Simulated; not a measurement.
## Relaxing random alloy of the zinc-blende GaP-GaAs line, x = 0.875 (64 atoms)

Aim: bring random alloy of the zinc-blende GaP-GaAs line, x = 0.875 (64 atoms) to a nearby minimum of the energy and see what moves.

Program: an electronic-structure code. Level of theory: Kohn-Sham DFT, PBE, PAW (set soft_2), plane waves. Results are calculated unless marked as measured.

### 1. Set-up

The cell holds 64 atoms: 32 Ga, 28 As and 4 P. Its edges and angles: a = 11.440 Å, b = 11.440 Å, c = 11.440 Å, α = 90.0°, β = 90.0°, γ = 90.0°. It derives from GaP (zinc-blende GaP-GaAs) and GaAs, repeated 2×2×2. Zinc-blende GaP-GaAs: 64 atoms, 28 of 32 P sites given to As at random, cell and internal coordinates interpolated linearly between the end members (Vegard's rule); not relaxed, displaced by a Gaussian of 0.02 Å. Lattice constants are starting values near those of PBE.

Before any run, some limits are plain. The host structure and its lattice constant were typed by rule, without a check against the phase diagram. Only the Γ point is sampled in the main run, in a cell whose shortest periodic width is 11 Å.

### 2. Single point at the start

The forces at the start show how far the geometry lies from a minimum of this functional.

input.yaml reads:

```yaml
crystal:
  lattice:
    - [11.44, 0.0, 0.0]
    - [0.0, 11.44, 0.0]
    - [0.0, 0.0, 11.44]
  atoms:
    - { symbol: Ga, position: [0.99927, 0.9999, 0.99627] }
    - { symbol: As, position: [0.12787, 0.12186, 0.12353] }
    - { symbol: Ga, position: [0.00088, 0.24782, 0.24815] }
    - { symbol: As, position: [0.12341, 0.37596, 0.37901] }
    - { symbol: Ga, position: [0.25007, 0.99805, 0.25094] }
    - { symbol: P, position: [0.37396, 0.12497, 0.37705] }
    - { symbol: Ga, position: [0.24869, 0.25002, 0.99846] }
    - { symbol: As, position: [0.37473, 0.37545, 0.12327] }
    - { symbol: Ga, position: [0.99941, 0.99959, 0.49889] }
    - { symbol: As, position: [0.12292, 0.12252, 0.62473] }
    - { symbol: Ga, position: [0.99953, 0.2539, 0.74574] }
    - { symbol: As, position: [0.1252, 0.37565, 0.87738] }
    - { symbol: Ga, position: [0.25088, 0.99852, 0.75] }
    - { symbol: As, position: [0.37595, 0.12445, 0.87635] }
    - { symbol: Ga, position: [0.24673, 0.25303, 0.50257] }
    - { symbol: As, position: [0.37441, 0.37607, 0.62508] }
    - { symbol: Ga, position: [0.99855, 0.50015, 0.00175] }
    - { symbol: As, position: [0.12433, 0.62434, 0.12487] }
    - { symbol: Ga, position: [0.00076, 0.75223, 0.24889] }
    - { symbol: As, position: [0.12589, 0.87538, 0.37175] }
    - { symbol: Ga, position: [0.24927, 0.49977, 0.24993] }
    - { symbol: As, position: [0.37557, 0.62143, 0.37508] }
    - { symbol: Ga, position: [0.24882, 0.74748, 0.00092] }
    - { symbol: As, position: [0.37629, 0.87386, 0.12647] }
    - { symbol: Ga, position: [0.99933, 0.50012, 0.49808] }
    - { symbol: As, position: [0.12777, 0.62035, 0.62484] }
    - { symbol: Ga, position: [0.00122, 0.74644, 0.74967] }
    - { symbol: As, position: [0.12487, 0.87644, 0.87718] }
    - { symbol: Ga, position: [0.24929, 0.49758, 0.75239] }
    - { symbol: As, position: [0.37713, 0.62419, 0.87561] }
    - { symbol: Ga, position: [0.25067, 0.75099, 0.50036] }
    - { symbol: As, position: [0.37746, 0.87196, 0.62682] }
    - { symbol: Ga, position: [0.50067, 0.99962, 0.00205] }
    - { symbol: P, position: [0.6209, 0.12703, 0.12567] }
    - { symbol: Ga, position: [0.49802, 0.25076, 0.24947] }
    - { symbol: As, position: [0.62952, 0.37821, 0.37577] }
    - { symbol: Ga, position: [0.74874, 0.99898, 0.24943] }
    - { symbol: As, position: [0.87402, 0.12342, 0.37397] }
    - { symbol: Ga, position: [0.74952, 0.2491, 0.99878] }
    - { symbol: As, position: [0.87338, 0.37946, 0.12242] }
    - { symbol: Ga, position: [0.49821, 0.00076, 0.49943] }
    - { symbol: As, position: [0.62574, 0.1264, 0.62721] }
    - { symbol: Ga, position: [0.50131, 0.24826, 0.75194] }
    - { symbol: As, position: [0.62191, 0.3748, 0.87413] }
    - { symbol: Ga, position: [0.74815, 0.00103, 0.74968] }
    - { symbol: P, position: [0.87678, 0.12241, 0.87648] }
    - { symbol: Ga, position: [0.75087, 0.25022, 0.49752] }
    - { symbol: As, position: [0.87456, 0.3723, 0.62136] }
    - { symbol: Ga, position: [0.50573, 0.5017, 0.00313] }
    - { symbol: As, position: [0.62425, 0.62622, 0.12622] }
    - { symbol: Ga, position: [0.50105, 0.75001, 0.2496] }
    - { symbol: As, position: [0.62138, 0.87607, 0.37574] }
    - { symbol: Ga, position: [0.75195, 0.49952, 0.25305] }
    - { symbol: As, position: [0.87422, 0.62281, 0.37664] }
    - { symbol: Ga, position: [0.74918, 0.74781, 0.00022] }
    - { symbol: P, position: [0.87632, 0.87542, 0.12587] }
    - { symbol: Ga, position: [0.50718, 0.50144, 0.50268] }
    - { symbol: As, position: [0.62153, 0.62564, 0.62635] }
    - { symbol: Ga, position: [0.49936, 0.74847, 0.75069] }
    - { symbol: As, position: [0.62445, 0.87396, 0.87701] }
    - { symbol: Ga, position: [0.75233, 0.50053, 0.74921] }
    - { symbol: As, position: [0.8759, 0.62645, 0.8761] }
    - { symbol: Ga, position: [0.74746, 0.74941, 0.50063] }
    - { symbol: As, position: [0.87609, 0.87668, 0.62633] }
kpoints:
  mp_grid: { grid: [1, 1, 1] }
hamiltonian:
  xc: pbe
scf:
  occupations: { method: fermi_dirac, width: 0.025 }
output:
  forces: true
```

Command:

```sh
$ dft run input.yaml --threads 4 --pin off --max-ram 8192MiB --backend cpu --events-out ev --progress --plain --runs-dir out
```

Numbers of over 12 decimals in the logs are rounded to 6 here.

Log:

```text
Engine: dft, x86_64-unknown-linux-gnu
Pseudopotentials: kind: paw
Pseudopotential: Ga, paw, valence charge 13, recommended cutoff 420 eV (normal), Ga.paw
Pseudopotential: As, paw, valence charge 15, recommended cutoff 420 eV (normal), As.paw
Pseudopotential: P, paw, valence charge 5, recommended cutoff 420 eV (normal), P.paw
[... 5 lines on functional and potentials left out ...]
Crystal: 64 atoms, lattice volume = 1497.194 Å³
Basis set: ecut = 420 eV, 29279 PW (Γ), exchange–correlation on 160×160×160 points (8 copies of the dense FFT grid, shifted against one another)
Bands: 492, of which v1, the nominal top of the filled ones, is band 428 counted from 1 (427 counted from 0)
Symmetry: 1 space group operations
Space group: P1 (ITA 1), of the structure as read, at distance tolerance 1.1e-4 Å
k-points: 1
[... 7 lines on functional and potentials left out ...]
Initial density: superposition of atomic densities (neutral atoms: chi_scale 0, normalization atom), corrected by the library's trained network
Initial wavefunctions: pseudopotential atomic-orbital guess
Functional: x = pbe(κ = 0.804, μ = 0.219515), c = pbe(β = 0.066725)
SCF iter   1: F=—  HF=-260067.401743 eV  |F-HF|=—  |Δ(HF+E_count)|=         —  Δρ=1.96e-3  dr2=3.50e-2  ethr=1.77e-3  ⟨swp⟩=7.0  Hψ=1918  notcnv=0  defer=5
preconditioner: auto → Resta (q_TF=auto, 2.486 Å⁻¹)  ε∞=3.8  [insulator: Δε(μ)=0.279 eV  Ē_g=13.725 eV  σ=0.025 eV  W_gap=0.99  n_scr=388 (ndim 8)  ℏωp=23.0 eV  f_vac=0.091  D(μ)=0.80/eV (n_scr^D=0)  ε∞_Penn≈3.8]
SCF iter   2: F=—  HF=-260067.362299 eV  |F-HF|=—  |Δ(HF+E_count)|=   3.94e-2  Δρ=8.03e-4  dr2=7.60e-3  ethr=4.08e-6  ⟨swp⟩=3.0  Hψ=1010  notcnv=0  defer=53
SCF iter   3: F=—  HF=-260067.363473 eV  |F-HF|=—  |Δ(HF+E_count)|=   1.17e-3  Δρ=4.89e-4  dr2=1.78e-3  ethr=8.88e-7  ⟨swp⟩=2.0  Hψ=861  notcnv=0  defer=53
SCF iter   4: F=—  HF=-260067.362168 eV  |F-HF|=—  |Δ(HF+E_count)|=   1.30e-3  Δρ=1.45e-4  dr2=2.50e-4  ethr=2.07e-7  ⟨swp⟩=2.0  Hψ=719  notcnv=0  defer=53
SCF iter   5: F=—  HF=-260067.362261 eV  |F-HF|=—  |Δ(HF+E_count)|=   9.27e-5  Δρ=3.73e-5  dr2=2.73e-5  ethr=2.92e-8  ⟨swp⟩=2.0  Hψ=862  notcnv=0  defer=53
SCF iter   6: F=—  HF=-260067.362300 eV  |F-HF|=—  |Δ(HF+E_count)|=   3.93e-5  Δρ=2.98e-5  dr2=9.07e-6  ethr=3.19e-9  ⟨swp⟩=2.0  Hψ=861  notcnv=0  defer=53
SCF iter   7: F=—  HF=-260067.362307 eV  |F-HF|=—  |Δ(HF+E_count)|=   6.38e-6  Δρ=6.78e-6  dr2=7.47e-7  ethr=1.06e-9  ⟨swp⟩=2.0  Hψ=722  notcnv=0  defer=53
SCF iter   8: F=—  HF=-260067.362308 eV  |F-HF|=—  |Δ(HF+E_count)|=   1.36e-6  Δρ=3.23e-6  dr2=1.70e-7  ethr=8.72e-11  ⟨swp⟩=3.0  Hψ=921  notcnv=0  defer=53
SCF iter   9: F=-260067.362308 eV  HF=-260067.362308 eV  |F-HF|=1.80e-9  |Δ(HF+E_count)|=   3.14e-8  Δρ=1.19e-6  dr2=1.41e-8  ethr=1.17e-11  ⟨swp⟩=4.0  Hψ=1769  notcnv=0
SCF 1 converged in 9 iterations: F = -260067.362308 eV  dr2 = 1.41e-8
  greatest PAW one-centre occupation: 0.999 electrons in one spin orbital (limit 2), on the As atom at site 57 (counted from 0), in its partial waves of l = 2
SCF converged after 9 iterations
Free energy (F): -260067.362308 eV
Harris-Foulkes:  -260067.362308 eV  (|F-HF|=1.80e-9)
Internal energy: -260067.358461 eV  (E = F + TS)
E sigma→0 (E₀):  -260067.360385 eV
Entropy (-TS):   -0.003847 eV (-0.060 meV/atom)
Fermi energy:    7.640433 eV
--- Per-component energies (eV) ---
  E_band       = -9418.568663
  E_kinetic    = 6862.553220
  E_local      = -123486.478909  (includes V_loc(G=0)·N_el)
  E_nonlocal   = -5028.920260
  E_hartree    = 61645.056395
  E_xc         = -4654.435557
  E_vxc        = -4292.952846  (∫ρ·V_xc dr)
  E_paw        = -117346.745864  (= ΣΔE_a)
  E_vpaw       = -6762.858228  (= ΣTr[D̂ρ^β])
  E_aug_tail   = -0.003920  (compensation charges beyond the density's cutoff)
  E_ewald      = -78058.383568
  E_smearing   = -0.003847  (= −TS)
  E_closure    = 0.000000  (closes the sum)
  Σ components = -260067.362308   (vs F -260067.362308, Δ=0.00e0)
--- Forces (eV/Å), atoms counted from 1 ---
  atom   1  Ga    -0.55934662     0.01513734     0.42914879
  atom   2  As    -0.26131048     0.16900508     0.02927109
  atom   3  Ga    -0.02656573     0.21975439    -0.03053301
  atom   4  As     0.02724618    -0.17435370    -0.66769748
  atom   5  Ga     0.60969997     0.48518092     0.17247320
  atom   6  P     -0.10354168     0.16183590    -0.07903089
  atom   7  Ga     0.21526225    -0.11990268     0.13948520
  atom   8  As    -0.02121749     0.03812275     0.07009782
  atom   9  Ga     0.01086962    -0.09815872    -0.08638431
  atom  10  As     0.19451642     0.17862561     0.07064244
  atom  11  Ga    -0.13415170    -0.67440188     0.72826095
  atom  12  As    -0.32583461    -0.07397563    -0.20264752
  atom  13  Ga     0.02493539     0.06093198     0.05878417
  atom  14  As    -0.08438365    -0.07153798    -0.09899984
[...]
atom  63  Ga     0.13756925     0.20220282     0.06849203
  atom  64  As    -0.15073003    -0.32285752    -0.10637602
  max |Σ_I F_I| component: 1.23e-6 eV/Å
```

Run time: 23 s. Hardware: 4 threads of Intel Xeon at 2.70GHz, shared host; peak memory 2.2 GiB.

Numbers from this run:

```yaml
free_energy: -260067.3623 eV
free_energy_per_atom: -4063.5525 eV/atom
scf_cycles: 9
r_m_s_force_component: 0.2745 eV/Å
longest_force: 1.002 eV/Å
fermi_energy: 7.64 eV
```

The r.m.s. force component of 0.27 eV/Å sets the starting point.

Length of the force by element:

| element | coordination | atoms | mean length of the force (eV/Å) | spread | least | most |
| --- | --- | --- | --- | --- | --- | --- |
| As | all | 28 | 0.400 | 0.182 | 0.0826 | 0.725 |
| Ga | all | 32 | 0.459 | 0.229 | 0.0883 | 1.00 |
| P | all | 4 | 0.376 | 0.130 | 0.208 | 0.552 |

### 3. Cell and atoms relaxed

The cell is relaxed with the atoms, since the starting lattice needn't suit this functional.

Edit input.yaml of step 2 so:

```diff
@@ -15 +15,5 @@
   forces: true
+relax:
+  f_tol: 0.04
+  max_steps: 150
+  cell: {}
```

Log:

```text
[...]
Crystal: 64 atoms, lattice volume = 1497.194 Å³
Basis set: ecut = 420 eV, 29279 PW (Γ), exchange–correlation on 160×160×160 points (8 copies of the dense FFT grid, shifted against one another)
Bands: 514, of which v1, the nominal top of the filled ones, is band 428 counted from 1 (427 counted from 0)
Symmetry: 1 space group operations
[...]
k-points: 1
[...]
SCF iter   1: F=—  HF=-260067.399582 eV  |F-HF|=—  |Δ(HF+E_count)|=         —  Δρ=1.96e-3  dr2=3.49e-2  ethr=1.77e-3  ⟨swp⟩=7.0  Hψ=1995  notcnv=0
[...]
SCF iter   9: F=-260067.362308 eV  HF=-260067.362308 eV  |F-HF|=5.27e-9  |Δ(HF+E_count)|=   3.61e-8  Δρ=1.18e-6  dr2=1.32e-8  ethr=1.17e-11  ⟨swp⟩=4.0  Hψ=1728  notcnv=0
SCF 1 converged in 9 iterations: F = -260067.362308 eV  dr2 = 1.32e-8
[...]
relax step   1: F+E_penalty+E_count = -260067.36230809 eV  Δ(F+E_penalty+E_count) = +0.000e0 eV  max|allowed force component| = 7.318e-1 eV/Å  Δτ_max = 0.0000 Å  P = +0.054 GPa  Ω = 1497.194 Å³  (9 SCF iters, dr2 threshold 1.00e-7 eV, accepted)
[...]
relax step   2: F+E_penalty+E_count = -260068.00879901 eV  Δ(F+E_penalty+E_count) = -6.465e-1 eV  max|allowed force component| = 1.741e-1 eV/Å  Δτ_max = 0.1436 Å  P = +0.025 GPa  Ω = 1494.630 Å³  energy of the carried Pulay correction = +5.321e-4 eV  (7 SCF iters, dr2 threshold 6.40e-6 eV, accepted)
[...]
relax step   3: F+E_penalty+E_count = -260068.04572114 eV  Δ(F+E_penalty+E_count) = -3.692e-2 eV  max|allowed force component| = 1.802e-2 eV/Å  Δτ_max = 0.0394 Å  P = +0.012 GPa  Ω = 1494.891 Å³  energy of the carried Pulay correction = +4.778e-4 eV  (6 SCF iters, dr2 threshold 1.89e-6 eV, accepted)
[...]
relax step   4: F+E_penalty+E_count = -260068.04712816 eV  Δ(F+E_penalty+E_count) = -1.407e-3 eV  max|allowed force component| = 2.301e-3 eV/Å  Δτ_max = 0.0041 Å  P = +0.003 GPa  Ω = 1495.096 Å³  energy of the carried Pulay correction = +4.352e-4 eV  (6 SCF iters, dr2 threshold 2.73e-8 eV, accepted)
[...]
relax step   5: F+E_penalty+E_count = -260068.04712840 eV  Δ(F+E_penalty+E_count) = -2.432e-7 eV  max|allowed force component| = 2.304e-3 eV/Å  Δτ_max = 0.0000 Å  P = +0.002 GPa  Ω = 1495.096 Å³  stress off target by 5.49e-3 GPa  SCF on the basis re-selected at this cell (its energy is not comparable with the rows above)  (5 SCF iters)
basis re-selected at this cell: Δ(F+E_penalty+E_count) = -2.432e-7 eV, ΔP = -0.000 GPa vs the last step (what re-selecting the basis moved, of the pressure what is left beyond the Pulay correction that the steps carried, after the strain that the cell walked since its last selection, [...]
SCF converged after 5 iterations
Free energy (F): -260068.047128 eV
[...]
Internal energy: -260068.043747 eV  (E = F + TS)
E sigma→0 (E₀):  -260068.045438 eV
Entropy (-TS):   -0.003381 eV (-0.053 meV/atom)
Fermi energy:    7.663939 eV
[...]
--- Forces (eV/Å), atoms counted from 1 ---
  atom   1  Ga    -0.00015586    -0.00140121     0.00096224
  atom   2  As    -0.00119619    -0.00020238    -0.00077152
  atom   3  Ga     0.00023725     0.00012065     0.00041966
  atom   4  As     0.00063647     0.00002499     0.00008231
  atom   5  Ga    -0.00113471     0.00100371     0.00022804
  atom   6  P      0.00131110    -0.00205867     0.00013316
  atom   7  Ga    -0.00026077     0.00044828     0.00022263
  atom   8  As     0.00086929    -0.00077997     0.00105454
  atom   9  Ga    -0.00001941    -0.00027003    -0.00025400
  atom  10  As    -0.00081351     0.00041181    -0.00021483
  atom  11  Ga     0.00077243     0.00017159    -0.00021460
  atom  12  As     0.00031775    -0.00009194    -0.00013829
  atom  13  Ga    -0.00028510    -0.00007494    -0.00012228
  atom  14  As     0.00046992    -0.00053066     0.00073170
[...]
atom  63  Ga     0.00027799    -0.00009286    -0.00064762
  atom  64  As    -0.00004226     0.00107146     0.00003073
  max |Σ_I F_I| component: 5.85e-6 eV/Å
--- Stress (GPa, compression-positive) ---
        0.004323       0.002043      -0.000764
        0.002043       0.000085      -0.000601
       -0.000764      -0.000601       0.002960
  P = ⅓ Tr σ = 0.0025 GPa (0.025 kbar)
--- Relaxed structure (4 steps of the walk, 4 accepted, 1 SCFs on fresh bases) ---
  F+E_penalty+E_count = -260068.04712840 eV   max|allowed force component| = 2.304e-3 eV/Å   (the final SCF, on the basis selected at the relaxed cell)
  cell:  # Å, volume = 1495.0962 Å³
    - [11.434403, -5.4438419587299336e-5, 0.000461642]
    - [-5.4438419587299336e-5, 11.434822, 0.00015524]
    - [0.000461642, 0.00015524, 11.434739]
  atoms:
    - { symbol: Ga, position: [0.993801, 0.999913, 1.000768] }
    - { symbol: As, position: [0.124100, 0.123566, 0.125261] }
    - { symbol: Ga, position: [1.5612903200355692e-5, 0.249476, 0.250029] }
    - { symbol: As, position: [0.125933, 0.373467, 0.375149] }
[...]
- { symbol: As, position: [0.874878, 0.876043, 0.626290] }
```

Elapsed: 1.9 min, on 4 threads; peak memory 2.3 GiB.

The steps of the relaxation:

| step | energy less that of the first step (eV) | largest force component (eV/Å) | pressure (GPa) | volume (Å³) |
| --- | --- | --- | --- | --- |
| 1 | 0.0000 | 0.7318 | 0.05 | 1497.19 |
| 2 | -0.6465 | 0.1741 | 0.03 | 1494.63 |
| 3 | -0.6834 | 0.0180 | 0.01 | 1494.89 |
| 4 | -0.6848 | 0.0023 | 0.00 | 1495.10 |
| 5* | -0.6848 | 0.0023 | 0.00 | 1495.10 |

Relaxation steps marked * repeat the geometry before them on a plane-wave basis chosen anew for their cell, so energy and pressure can jump there.

| cell as run | before | after | change |
| --- | --- | --- | --- |
| a (Å) | 11.440 | 11.434 | -0.0 % |
| b (Å) | 11.440 | 11.435 | -0.0 % |
| c (Å) | 11.440 | 11.435 | -0.0 % |
| volume (Å³/atom) | 23.39 | 23.36 | -0.1 % |

The atoms that moved most (Å, as changes of fractional coordinates times the final cell):

| atom | dx | dy | dz | length |
| --- | --- | --- | --- | --- |
| Ga11 | -0.035 | -0.092 | 0.097 | 0.138 |
| Ga15 | 0.077 | -0.076 | -0.066 | 0.127 |
| Ga35 | 0.035 | -0.091 | 0.002 | 0.098 |
| Ga57 | -0.082 | -0.027 | -0.034 | 0.092 |
| As36 | -0.062 | -0.065 | -0.020 | 0.092 |
| Ga55 | 0.047 | 0.066 | 0.038 | 0.090 |
| As40 | 0.006 | -0.079 | 0.021 | 0.082 |
| Ga1 | -0.063 | 0.000 | 0.051 | 0.081 |

The relaxation changed the energy by -10.7 meV/atom, and atoms moved by 0.054 Å r.m.s., 0.14 Å at most.

### 4. Distances and neighbours after relaxation

Bonds before and after, by the cutoffs listed below:

| pair | bonds before | bonds after | mean before (Å) | mean after (Å) | spread before (Å) | spread after (Å) |
| --- | --- | --- | --- | --- | --- | --- |
| Ga-As | 112 | 112 | 2.477 | 2.484 | 0.028 | 0.006 |
| Ga-P | 16 | 16 | 2.482 | 2.420 | 0.032 | 0.007 |

Density 4.95 g/cm³, 23.36 Å³ an atom.

Pair distribution functions g(r), in bins of 0.2 Å:

| r (Å) | total | Ga-Ga | Ga-As | Ga-P | As-As | As-P | P-P |
| --- | --- | --- | --- | --- | --- | --- | --- |
| 2.40 | 6.10 | 0.00 | 12.15 | 12.65 | 0.00 | 0.00 | 0.00 |
| 2.60 | 0.00 | 0.00 | 0.00 | 0.00 | 0.00 | 0.00 | 0.00 |
| 2.80 | 0.00 | 0.00 | 0.00 | 0.00 | 0.00 | 0.00 | 0.00 |
| 3.00 | 0.00 | 0.00 | 0.00 | 0.00 | 0.00 | 0.00 | 0.00 |
| 3.20 | 0.00 | 0.00 | 0.00 | 0.00 | 0.00 | 0.00 | 0.00 |
| 3.40 | 0.00 | 0.00 | 0.00 | 0.00 | 0.00 | 0.00 | 0.00 |
| 3.60 | 0.00 | 0.00 | 0.00 | 0.00 | 0.00 | 0.00 | 0.00 |
| 3.80 | 0.00 | 0.00 | 0.00 | 0.00 | 0.00 | 0.00 | 0.00 |
| 4.00 | 6.71 | 13.25 | 0.00 | 0.00 | 13.70 | 13.06 | 18.60 |
| 4.20 | 0.12 | 0.48 | 0.00 | 0.00 | 0.00 | 0.00 | 0.00 |
| 4.40 | 0.00 | 0.00 | 0.00 | 0.00 | 0.00 | 0.00 | 0.00 |
| 4.60 | 0.74 | 0.00 | 1.37 | 2.35 | 0.00 | 0.00 | 0.00 |
| 4.80 | 4.22 | 0.00 | 8.55 | 7.65 | 0.00 | 0.00 | 0.00 |
| 5.00 | 0.00 | 0.00 | 0.00 | 0.00 | 0.00 | 0.00 | 0.00 |
| 5.20 | 0.00 | 0.00 | 0.00 | 0.00 | 0.00 | 0.00 | 0.00 |
| 5.40 | 0.00 | 0.00 | 0.00 | 0.00 | 0.00 | 0.00 | 0.00 |
| 5.60 | 0.54 | 1.05 | 0.00 | 0.00 | 0.99 | 1.65 | 0.00 |
| 5.80 | 1.16 | 2.36 | 0.00 | 0.00 | 2.35 | 2.27 | 0.00 |
| 6.00 | 0.00 | 0.00 | 0.00 | 0.00 | 0.00 | 0.00 | 0.00 |
| 6.20 | 2.84 | 0.00 | 5.67 | 5.64 | 0.00 | 0.00 | 0.00 |
| 6.40 | 0.04 | 0.00 | 0.07 | 0.12 | 0.00 | 0.00 | 0.00 |
| 6.60 | 0.00 | 0.00 | 0.00 | 0.00 | 0.00 | 0.00 | 0.00 |
| 6.80 | 0.05 | 0.20 | 0.00 | 0.00 | 0.00 | 0.00 | 0.00 |
| 7.00 | 4.50 | 8.87 | 0.00 | 0.00 | 8.95 | 9.95 | 3.04 |
| 7.20 | 0.01 | 0.02 | 0.00 | 0.00 | 0.00 | 0.00 | 0.00 |
| 7.40 | 2.63 | 0.00 | 5.29 | 5.14 | 0.00 | 0.00 | 0.00 |
| 7.60 | 0.06 | 0.00 | 0.11 | 0.25 | 0.00 | 0.00 | 0.00 |
| 7.80 | 0.00 | 0.00 | 0.00 | 0.00 | 0.00 | 0.00 | 0.00 |

Bonds by pair of elements; cutoffs follow the first minimum of g(r), held within bounds set by covalent radii, and pairs that aren't listed don't count as bonded:

| pair A-B | cutoff (Å) | bonds | mean length (Å) | spread (Å) | shortest (Å) | B about A | A about B |
| --- | --- | --- | --- | --- | --- | --- | --- |
| Ga-As | 2.88 | 112 | 2.48 | 0.006 | 2.47 | 3.5 | 4 |
| Ga-P | 2.83 | 16 | 2.42 | 0.007 | 2.41 | 0.5 | 4 |

How many atoms have how many bonded neighbours:

| element | mean | 4 |
| --- | --- | --- |
| As | 4 | 28 |
| Ga | 4 | 32 |
| P | 4 | 4 |

Bond angles (no mean is given where the spread exceeds 20°):

| angle | count | mean (°) | spread (°) |
| --- | --- | --- | --- |
| Ga-As-Ga | 168 | 110 | 0.8 |
| As-Ga-As | 148 | 109 | 0.7 |
| As-Ga-P | 40 | 110 | 0.7 |
| Ga-P-Ga | 24 | 110 | 0.8 |
| P-Ga-P | 4 | 112 | 0.4 |

Rings of the network by King's shortest-path rule, up to 12 atoms, one path for each pair of neighbours; H, halogens, alkali and alkaline-earth atoms are left out, and the last column divides by all other atoms, bonded or not:

| ring size (atoms) | rings | per network atom |
| --- | --- | --- |
| 6 | 126 | 1.97 |

By these cutoffs all As atoms have 4, all Ga atoms have 4 and all P atoms have 4 bonded neighbours. The Ga-As-Ga angle averages 110° with a spread of 0.8°. All rings counted have 6 atoms.

(Part 1 of 3 ends here.)

[Logs are printed without paths, hosts, clocks, repeated set-up lines and the standing remarks that a program may print on its own settings, such as how far it seeks lower states.]

[Hosts, paths, dates, database ids (printed as entryN), source tags and the programs' standing remarks are cut or masked in the printed files.]
